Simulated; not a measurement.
# I(V) of Li(100) / 1 layer LiCl / Li(100)

Aim: the current through Li(100) / 1 layer LiCl / Li(100) against voltage, with the density solved under bias.

Main program and level: unnamed code; plane-wave DFT, PBE+D3(BJ), PAW files; relaxation of a short slab with its lowest layers held, in the first sound run; inputs show where later runs differ.

**1. Set-up**

The cell holds 10 atoms: 9 Li and 1 Cl. Cell: a = 3.510 Å, b = 3.510 Å, c = 31.330 Å, α = 90.0°, β = 90.0°, γ = 90.0°. It derives from LiCl and Li. Vacuum lies along c.

**2. Relaxing the junction's middle**

The distances at the junction aren't known in advance. A short slab of four layers a side finds them cheaply; its lowest layers are held. D3(BJ) dispersion is added in case the barrier binds weakly; it also acts between the metal's atoms, where it tends to overbind.

File input.yaml:

```yaml
crystal:
  lattice:
    - [3.51, 0.0, 0.0]
    - [0.0, 3.51, 0.0]
    - [0.0, 0.0, 31.33]
  atoms:
    - { symbol: Li, position: [0.5, 0.5, 0.1915097351] }
    - { symbol: Li, position: [0.0, 0.0, 0.2475263326] }
    - { symbol: Li, position: [0.5, 0.5, 0.3035429301] }
    - { symbol: Li, position: [0.0, 0.0, 0.3595595276] }
    - { symbol: Cl, position: [0.0, 0.0, 0.4521225662] }
    - { symbol: Li, position: [0.5, 0.5, 0.4521225662] }
    - { symbol: Li, position: [0.0, 0.0, 0.5446856049] }
    - { symbol: Li, position: [0.5, 0.5, 0.6007022024] }
    - { symbol: Li, position: [0.0, 0.0, 0.6567187999] }
    - { symbol: Li, position: [0.5, 0.5, 0.7127353974] }
kpoints:
  mp_grid: { grid: [7, 7, 1] }
hamiltonian:
  xc: pbe
  dispersion: d3bj
scf:
  occupations: { method: fermi_dirac, width: 0.1 }
relax:
  f_tol: 0.03
  max_steps: 80
  constraints: [{ sites: [0, 1] }]
output:
  write_potential: true
  write_density: true
  volumetric_format: npy
```

The run is started by

```console
$ dft run input.yaml --threads 8 --pin off --max-ram 14336MiB --backend cpu --events-out ev --progress --plain --runs-dir out
```

Numbers of over 12 decimals in the logs are rounded to 6 here.

Log:

```text
Warning: crystal.symmetry: narrowed to the stabiliser of the relax constraints — unitary ops 16 → 8; lowered at sites 0, 1, 8, 9 (the operations that carried what is held of a site onto what its image site leaves free; the constrained walk keeps no symmetry that its constraints do not admit)
Engine: dft, aarch64-unknown-linux-gnu
Pseudopotentials: kind: paw
Pseudopotential: Li, paw, valence charge 3, recommended cutoff 420 eV (normal), Li.paw
Pseudopotential: Cl, paw, valence charge 7, recommended cutoff 420 eV (normal), Cl.paw
Functional definition: PBE
  parameter kappa = 0.804
  parameter beta = 0.066725
  exchange = pbe_x(kappa = kappa, mu = beta*pi^2/3)
  correlation = pbe_c(beta = beta)
Crystal: 10 atoms, lattice volume = 385.989 Å³
Basis set: ecut = 420 eV, 7517 PW (Γ), exchange–correlation on 48×48×432 points (8 copies of the dense FFT grid, shifted against one another)
Bands: 27, of which v1, the nominal top of the filled ones, is band 17 counted from 1 (16 counted from 0)
Symmetry: 8 space group operations
k-points: 10 of 49
Non-local potential: Li, projectors of the file, l = 0: 3, l = 1: 2, l = 2: 1
Non-local potential: Cl, projectors of the file, l = 0: 2, l = 1: 2, l = 2: 2
PAW form: soft (Blöchl's): semilocal exchange-correlation on the pseudo side does not see the compensation charge
PAW one-centre angular grid: Li, 110 points (default); XC on 64 Gauss nodes
PAW one-centre angular grid: Cl, 110 points (default); XC on 64 Gauss nodes
Initial density: superposition of atomic densities (neutral atoms: chi_scale 0, normalization atom), corrected by the library's trained network
Initial wavefunctions: pseudopotential atomic-orbital guess
Functional: x = pbe(κ = 0.804, μ = 0.219515), c = pbe(β = 0.066725)
SCF iter   1: F=—  HF=-2925.419151 eV  |F-HF|=—  |Δ(HF+E_count)|=         —  Δρ=2.34e-3  dr2=1.52e0  ethr=1.77e-3  ⟨swp⟩=10.2  Hψ=1642  notcnv=0  defer=1
preconditioner: auto → LDOS  [metal: Δε(μ)=0.133 eV  Ē_g=5.295 eV  σ=0.100 eV  W_gap=0.29  n_scr=30 (ndim 8)  ℏωp=7.1 eV  f_vac=0.352  D(μ)=5.00/eV (n_scr^D=14)  β→1.0]
SCF iter   2: F=—  HF=-2925.359180 eV  |F-HF|=—  |Δ(HF+E_count)|=   6.00e-2  Δρ=8.37e-4  dr2=2.19e-2  ethr=1.77e-3  ⟨swp⟩=2.0  Hψ=376  notcnv=0  defer=3
SCF iter   3: F=—  HF=-2925.359743 eV  |F-HF|=—  |Δ(HF+E_count)|=   5.63e-4  Δρ=1.87e-4  dr2=1.47e-3  ethr=6.44e-5  ⟨swp⟩=1.6  Hψ=286  notcnv=0  defer=3
SCF iter   4: F=—  HF=-2925.359782 eV  |F-HF|=—  |Δ(HF+E_count)|=   3.87e-5  Δρ=7.00e-5  dr2=6.46e-5  ethr=4.32e-6  ⟨swp⟩=1.0  Hψ=270  notcnv=0  defer=3
iter 5 did not close the SCF: its close was put off for the readings that it lacked (scf_convergence_deferred on its scf_iter line)
SCF iter   5: F=-2925.359779 eV  HF=-2925.359783 eV  |F-HF|=3.71e-6  |Δ(HF+E_count)|=   1.49e-6  Δρ=3.40e-5  dr2=8.95e-6  ethr=1.90e-7  ⟨swp⟩=2.0  Hψ=331  notcnv=0  defer=3
SCF iter   6: F=-2925.359783 eV  HF=-2925.359783 eV  |F-HF|=2.71e-8  |Δ(HF+E_count)|=   4.51e-7  Δρ=8.11e-6  dr2=7.28e-7  ethr=2.63e-8  ⟨swp⟩=8.5  Hψ=1797  notcnv=0
SCF 1 converged in 6 iterations: F = -2925.359783 eV  dr2 = 7.28e-7
  greatest PAW one-centre occupation: 1.000 electrons in one spin orbital (limit 2), on the Li atom at site 0 (counted from 0), in its partial waves of l = 0
relax step   1: F+E_penalty+E_count = -2925.35978268 eV  Δ(F+E_penalty+E_count) = +0.000e0 eV  max|allowed force component| = 1.615e-1 eV/Å  Δτ_max = 0.0000 Å  (6 SCF iters, dr2 threshold 2.25e-5 eV, accepted)
Initial density: handed on by an earlier stage of this run
Initial wavefunctions: those handed on with the density
iter 1 solved again at ethr=9.66e-4 eV; its pass at ethr=3.10e-3 eV (dr2=3.29e-1 eV) is discarded
SCF iter   1: F=—  HF=-2925.433090 eV  |F-HF|=—  |Δ(HF+E_count)|=         —  Δρ=1.87e-3  dr2=3.40e-1  ethr=9.66e-4  ⟨swp⟩=1.0  Hψ=1253  notcnv=0  defer=2
preconditioner: auto → LDOS  [metal: Δε(μ)=0.066 eV  Ē_g=5.469 eV  σ=0.100 eV  W_gap=0.16  n_scr=30 (ndim 8)  ℏωp=7.1 eV  f_vac=0.357  D(μ)=4.93/eV (n_scr^D=14)  β→1.0]
SCF iter   2: F=—  HF=-2925.413429 eV  |F-HF|=—  |Δ(HF+E_count)|=   1.97e-2  Δρ=5.73e-4  dr2=4.13e-3  ethr=9.66e-4  ⟨swp⟩=1.7  Hψ=284  notcnv=0  defer=2
SCF iter   3: F=—  HF=-2925.414192 eV  |F-HF|=—  |Δ(HF+E_count)|=   7.63e-4  Δρ=2.44e-4  dr2=7.24e-4  ethr=1.21e-5  ⟨swp⟩=2.0  Hψ=377  notcnv=0  defer=2
SCF iter   4: F=—  HF=-2925.414235 eV  |F-HF|=—  |Δ(HF+E_count)|=   4.31e-5  Δρ=1.16e-4  dr2=1.40e-4  ethr=2.13e-6  ⟨swp⟩=2.0  Hψ=328  notcnv=0  defer=3
SCF iter   5: F=—  HF=-2925.414225 eV  |F-HF|=—  |Δ(HF+E_count)|=   9.86e-6  Δρ=3.39e-5  dr2=1.73e-5  ethr=4.11e-7  ⟨swp⟩=2.0  Hψ=324  notcnv=0  defer=3
SCF iter   6: F=—  HF=-2925.414226 eV  |F-HF|=—  |Δ(HF+E_count)|=   1.41e-6  Δρ=1.67e-5  dr2=2.61e-6  ethr=5.10e-8  ⟨swp⟩=2.0  Hψ=323  notcnv=0  defer=3
SCF iter   7: F=-2925.414226 eV  HF=-2925.414226 eV  |F-HF|=3.85e-8  |Δ(HF+E_count)|=   7.09e-8  Δρ=3.45e-6  dr2=1.32e-7  ethr=4.80e-9  ⟨swp⟩=9.0  Hψ=1434  notcnv=0
SCF 2 converged in 7 iterations: F = -2925.414226 eV  dr2 = 1.32e-7
  greatest PAW one-centre occupation: 1.000 electrons in one spin orbital (limit 2), on the Li atom at site 9 (counted from 0), in its partial waves of l = 0
relax step   2: F+E_penalty+E_count = -2925.41422639 eV  Δ(F+E_penalty+E_count) = -5.444e-2 eV  max|allowed force component| = 9.419e-2 eV/Å  Δτ_max = 0.1940 Å  (7 SCF iters, dr2 threshold 1.63e-6 eV, accepted)
iter 1 solved again at ethr=1.62e-3 eV; its pass at ethr=3.10e-3 eV (dr2=5.51e-1 eV) is discarded
SCF iter   1: F=—  HF=-2925.488134 eV  |F-HF|=—  |Δ(HF+E_count)|=         —  Δρ=2.17e-3  dr2=5.55e-1  ethr=1.62e-3  ⟨swp⟩=1.0  Hψ=1188  notcnv=0  defer=1
preconditioner: auto → LDOS  [metal: Δε(μ)=0.065 eV  Ē_g=5.575 eV  σ=0.100 eV  W_gap=0.16  n_scr=30 (ndim 8)  ℏωp=7.1 eV  f_vac=0.363  D(μ)=5.00/eV (n_scr^D=14)  β→1.0]
SCF iter   2: F=—  HF=-2925.459836 eV  |F-HF|=—  |Δ(HF+E_count)|=   2.83e-2  Δρ=7.14e-4  dr2=6.66e-3  ethr=1.62e-3  ⟨swp⟩=1.6  Hψ=283  notcnv=0  defer=1
SCF iter   3: F=—  HF=-2925.460816 eV  |F-HF|=—  |Δ(HF+E_count)|=   9.79e-4  Δρ=4.12e-4  dr2=2.68e-3  ethr=1.96e-5  ⟨swp⟩=2.0  Hψ=382  notcnv=0  defer=2
SCF iter   4: F=—  HF=-2925.460620 eV  |F-HF|=—  |Δ(HF+E_count)|=   1.96e-4  Δρ=1.81e-4  dr2=2.82e-4  ethr=7.87e-6  ⟨swp⟩=2.0  Hψ=299  notcnv=0  defer=2
SCF iter   5: F=—  HF=-2925.460583 eV  |F-HF|=—  |Δ(HF+E_count)|=   3.72e-5  Δρ=3.65e-5  dr2=1.59e-5  ethr=8.30e-7  ⟨swp⟩=2.0  Hψ=310  notcnv=0  defer=2
SCF iter   6: F=—  HF=-2925.460558 eV  |F-HF|=—  |Δ(HF+E_count)|=   2.46e-5  Δρ=1.40e-5  dr2=2.44e-6  ethr=4.69e-8  ⟨swp⟩=2.0  Hψ=355  notcnv=0  defer=3
SCF iter   7: F=—  HF=-2925.460559 eV  |F-HF|=—  |Δ(HF+E_count)|=   7.20e-7  Δρ=3.71e-6  dr2=1.86e-7  ethr=7.18e-9  ⟨swp⟩=2.0  Hψ=344  notcnv=0  defer=3
SCF iter   8: F=-2925.460559 eV  HF=-2925.460559 eV  |F-HF|=7.54e-10  |Δ(HF+E_count)|=   7.54e-8  Δρ=8.77e-7  dr2=9.92e-9  ethr=2.94e-10  ⟨swp⟩=8.0  Hψ=1312  notcnv=0
SCF 3 converged in 8 iterations: F = -2925.460559 eV  dr2 = 9.92e-9
relax step   3: F+E_penalty+E_count = -2925.46055892 eV  Δ(F+E_penalty+E_count) = -4.633e-2 eV  max|allowed force component| = 5.881e-2 eV/Å  Δτ_max = 0.1952 Å  (8 SCF iters, accepted)
[... from here on, the SCF cycles and remarks between the steps are left out ...]
relax step   4: F+E_penalty+E_count = -2925.49174956 eV  Δ(F+E_penalty+E_count) = -3.119e-2 eV  max|allowed force component| = 5.450e-2 eV/Å  Δτ_max = 0.1915 Å  (7 SCF iters, dr2 threshold 1.18e-6 eV, accepted)
relax step   5: F+E_penalty+E_count = -2925.51663787 eV  Δ(F+E_penalty+E_count) = -2.489e-2 eV  max|allowed force component| = 4.883e-2 eV/Å  Δτ_max = 0.1955 Å  (6 SCF iters, dr2 threshold 1.16e-6 eV, accepted)
relax step   6: F+E_penalty+E_count = -2925.54158020 eV  Δ(F+E_penalty+E_count) = -2.494e-2 eV  max|allowed force component| = 4.937e-2 eV/Å  Δτ_max = 0.1949 Å  (6 SCF iters, dr2 threshold 1.91e-6 eV, accepted)
relax step   7: F+E_penalty+E_count = -2925.56978176 eV  Δ(F+E_penalty+E_count) = -2.820e-2 eV  max|allowed force component| = 3.980e-2 eV/Å  Δτ_max = 0.1950 Å  (6 SCF iters, dr2 threshold 1.96e-6 eV, accepted)
relax step   8: F+E_penalty+E_count = -2925.58279130 eV  Δ(F+E_penalty+E_count) = -1.301e-2 eV  max|allowed force component| = 5.564e-2 eV/Å  Δτ_max = 0.1944 Å  (7 SCF iters, dr2 threshold 1.03e-6 eV, accepted)
relax step   9: F+E_penalty+E_count = -2925.59829149 eV  Δ(F+E_penalty+E_count) = -1.550e-2 eV  max|allowed force component| = 9.702e-2 eV/Å  Δτ_max = 0.1910 Å  (6 SCF iters, dr2 threshold 2.01e-6 eV, accepted)
relax step  10: F+E_penalty+E_count = -2925.60225200 eV  Δ(F+E_penalty+E_count) = -3.961e-3 eV  max|allowed force component| = 1.299e-1 eV/Å  Δτ_max = 0.1963 Å  (5 SCF iters, dr2 threshold 9.41e-6 eV, accepted)
relax step  11: F+E_penalty+E_count = -2925.62314078 eV  Δ(F+E_penalty+E_count) = -2.089e-2 eV  max|allowed force component| = 3.557e-2 eV/Å  Δτ_max = 0.1940 Å  (6 SCF iters, dr2 threshold 1.69e-5 eV, accepted)
relax step  12: F+E_penalty+E_count = -2925.63021726 eV  Δ(F+E_penalty+E_count) = -7.076e-3 eV  max|allowed force component| = 3.105e-2 eV/Å  Δτ_max = 0.1924 Å  (8 SCF iters, accepted)
iter 1 solved again at ethr=7.91e-4 eV; its pass at ethr=3.10e-3 eV (dr2=2.69e-1 eV) is discarded
SCF iter   1: F=—  HF=-2925.640950 eV  |F-HF|=—  |Δ(HF+E_count)|=         —  Δρ=1.40e-3  dr2=2.71e-1  ethr=7.91e-4  ⟨swp⟩=1.0  Hψ=1152  notcnv=0  defer=3
preconditioner: auto → LDOS  [metal: Δε(μ)=0.018 eV  Ē_g=5.731 eV  σ=0.100 eV  W_gap=0.04  n_scr=30 (ndim 8)  ℏωp=7.1 eV  f_vac=0.417  D(μ)=4.70/eV (n_scr^D=14)  β→1.0]
SCF iter   2: F=—  HF=-2925.631544 eV  |F-HF|=—  |Δ(HF+E_count)|=   9.41e-3  Δρ=4.38e-4  dr2=6.32e-3  ethr=7.91e-4  ⟨swp⟩=1.6  Hψ=287  notcnv=0  defer=3
SCF iter   3: F=—  HF=-2925.631842 eV  |F-HF|=—  |Δ(HF+E_count)|=   2.98e-4  Δρ=2.37e-4  dr2=4.03e-4  ethr=1.86e-5  ⟨swp⟩=2.0  Hψ=360  notcnv=0  defer=3
SCF iter   4: F=—  HF=-2925.631834 eV  |F-HF|=—  |Δ(HF+E_count)|=   8.21e-6  Δρ=1.35e-4  dr2=2.35e-4  ethr=1.19e-6  ⟨swp⟩=2.0  Hψ=338  notcnv=0  defer=3
SCF iter   5: F=—  HF=-2925.631809 eV  |F-HF|=—  |Δ(HF+E_count)|=   2.51e-5  Δρ=4.54e-5  dr2=2.67e-5  ethr=6.91e-7  ⟨swp⟩=2.0  Hψ=296  notcnv=0  defer=3
SCF iter   6: F=—  HF=-2925.631645 eV  |F-HF|=—  |Δ(HF+E_count)|=   1.64e-4  Δρ=1.02e-5  dr2=1.63e-6  ethr=7.85e-8  ⟨swp⟩=2.0  Hψ=331  notcnv=0  defer=3
SCF iter   7: F=-2925.631646 eV  HF=-2925.631646 eV  |F-HF|=2.42e-8  |Δ(HF+E_count)|=   3.15e-7  Δρ=3.12e-6  dr2=8.95e-8  ethr=2.94e-10  ⟨swp⟩=7.1  Hψ=1580  notcnv=0
SCF 13 converged in 7 iterations: F = -2925.631646 eV  dr2 = 8.95e-8
relax step  13: F+E_penalty+E_count = -2925.63164571 eV  Δ(F+E_penalty+E_count) = -1.428e-3 eV  max|allowed force component| = 1.161e-2 eV/Å  Δτ_max = 0.1261 Å  (7 SCF iters, accepted)
NSCF: frozen V_eff on 10 k-points
the band table was solved once a step of the walk had ended and its energy, with any forces and stress, was formed, with the checks that follow a solve (1604 applications of the Hamiltonian). They found nothing against the state; the energy, forces and stress were not computed again (output.eigenvalues in the input reference)
WARN: The output density's exchange-correlation potential varies sharply where the density is thin. Do not read a vacuum level from v_tot or v_xc, or from such a field of the output density. On a cell that repeats whose density bears no net charge and no dipole along the vacuum's axis use v_es (v_loc + v_h of the components); under efield.dipole_correction with no amplitude use v_es + v_field, which holds any externa [...]
SCF converged after 7 iterations
Free energy (F): -2925.631646 eV
Harris-Foulkes:  -2925.631646 eV  (|F-HF|=2.42e-8)
Internal energy: -2925.470779 eV  (E = F + TS)
E sigma→0 (E₀):  -2925.551212 eV
Entropy (-TS):   -0.160867 eV (-16.087 meV/atom)
Fermi energy:    -0.335077 eV
--- Per-component energies (eV) ---
  E_band       = -938.134057
  E_kinetic    = 353.123407
  E_local      = -13996.598170  (includes V_loc(G=0)·N_el)
  E_nonlocal   = -270.706977
  E_hartree    = 6663.174115
  E_xc         = -198.397768
  E_vxc        = -239.544117  (∫ρ·V_xc dr)
  E_paw        = -848.437306  (= ΣΔE_a)
  E_vpaw       = -110.773725  (= ΣTr[D̂ρ^β])
  E_aug_tail   = 0.000254  (compensation charges beyond the density's cutoff)
  E_ewald      = 5373.902009
  E_disp       = -1.530344  (pairwise vdW)
  E_smearing   = -0.160867  (= −TS)
  E_closure    = -0.000000  (closes the sum)
  Σ components = -2925.631646   (vs F -2925.631646, Δ=0.00e0)
--- Forces (eV/Å), atoms counted from 1 ---
  atom   1  Li    -0.00000000     0.00000000     0.05123711
  atom   2  Li    -0.00000000     0.00000000    -0.06279455
  atom   3  Li    -0.00000000     0.00000000     0.01031506
  atom   4  Li     0.00000000     0.00000000    -0.00367431
  atom   5  Cl     0.00000000     0.00000000     0.01160889
  atom   6  Li     0.00000000     0.00000000    -0.00212129
  atom   7  Li    -0.00000000     0.00000000    -0.00333124
  atom   8  Li     0.00000000     0.00000000     0.00082479
  atom   9  Li     0.00000000     0.00000000     0.00088091
  atom  10  Li     0.00000000     0.00000000    -0.00292613
  max |Σ_I F_I| component: 1.92e-5 eV/Å
--- Band table (eV; the first three rows and the last of 10) ---
  k-point 0: bands = [... 13 lower, -3.5564, -3.4911, -2.3806, -2.1525, -0.7261, -0.3431, 0.8904, 1.5342, ... 6 higher]
  k-point 1: bands = [... 13 lower, -3.3658, -3.3135, -2.1719, -1.9870, -0.5109, -0.1960, 1.1107, 1.5534, ... 6 higher]
  k-point 2: bands = [... 13 lower, -2.8114, -2.7782, -1.6125, -1.5019, -0.0383, 0.1406, 0.8460, 1.0208, ... 6 higher]
  k-point 9: bands = [... 13 lower, -0.4965, -0.4075, 0.1101, 0.2198, 0.7382, 1.0436, 1.5091, 1.9580, ... 6 higher]
--- Relaxed structure (13 steps of the walk, 13 accepted, 0 SCFs on fresh bases) ---
  F+E_penalty+E_count = -2925.63164571 eV   max|allowed force component| = 1.161e-2 eV/Å
  atoms:
    - { symbol: Li, position: [0.5, 0.5, 0.191510] }
    - { symbol: Li, position: [0.0, 0.0, 0.247526] }
    - { symbol: Li, position: [0.5, 0.5, 0.291737] }
    - { symbol: Li, position: [0, 0.0, 0.345142] }
    - { symbol: Cl, position: [0, 0.0, 0.420559] }
    - { symbol: Li, position: [0.5, 0.5, 0.434891] }
    - { symbol: Li, position: [0, 0.0, 0.497694] }
    - { symbol: Li, position: [0.5, 0.5, 0.547201] }
    - { symbol: Li, position: [0, 0.0, 0.594376] }
    - { symbol: Li, position: [0.5, 0.5, 0.647583] }
```

The job ended after 17 s (8 threads of Arm Neoverse V1, shared host; peak memory 0.81 GiB; 1.9 min of CPU time).

Step by step:

| step | energy less that of the first step (eV) | largest force component (eV/Å) |
| --- | --- | --- |
| 1 | 0.0000 | 0.1615 |
| 2 | -0.0544 | 0.0942 |
| 3 | -0.1008 | 0.0588 |
| 4 | -0.1320 | 0.0545 |
| 5 | -0.1569 | 0.0488 |
| 6 | -0.1818 | 0.0494 |
| 7 | -0.2100 | 0.0398 |
| 8 | -0.2230 | 0.0556 |
| 9 | -0.2385 | 0.0970 |
| 10 | -0.2425 | 0.1299 |
| 11 | -0.2634 | 0.0356 |
| 12 | -0.2704 | 0.0310 |
| 13 | -0.2719 | 0.0116 |

The atoms that moved most (Å):

| atom | dx | dy | dz | length |
| --- | --- | --- | --- | --- |
| Li10 | 0.000 | 0.000 | -2.041 | 2.041 |
| Li9 | 0.000 | 0.000 | -1.953 | 1.953 |
| Li8 | 0.000 | 0.000 | -1.676 | 1.676 |
| Li7 | 0.000 | 0.000 | -1.472 | 1.472 |
| Cl5 | 0.000 | 0.000 | -0.989 | 0.989 |
| Li6 | 0.000 | 0.000 | -0.540 | 0.540 |
| Li4 | 0.000 | 0.000 | -0.452 | 0.452 |
| Li3 | 0.000 | 0.000 | -0.370 | 0.370 |

Numbers from this step:

```
free energy             : -2925.6316 eV
energy at zero smearing : -2925.5512 eV
Fermi energy            : -0.3351 eV
```

One spacing between layers goes from 2.90 Å at the start to 1.97 Å. The largest force component on a free atom ends at 0.012 eV/Å, under the tolerance of 0.03, after 13 steps.

[end of part 1 of 2]

[Logs are printed without paths, hosts, clocks, repeated set-up lines and the standing remarks that a program may print on its own settings, such as how far it seeks lower states.]

[Hosts, paths, dates, database ids (printed as entryN), source tags and the programs' standing remarks are cut or masked in the printed files.]
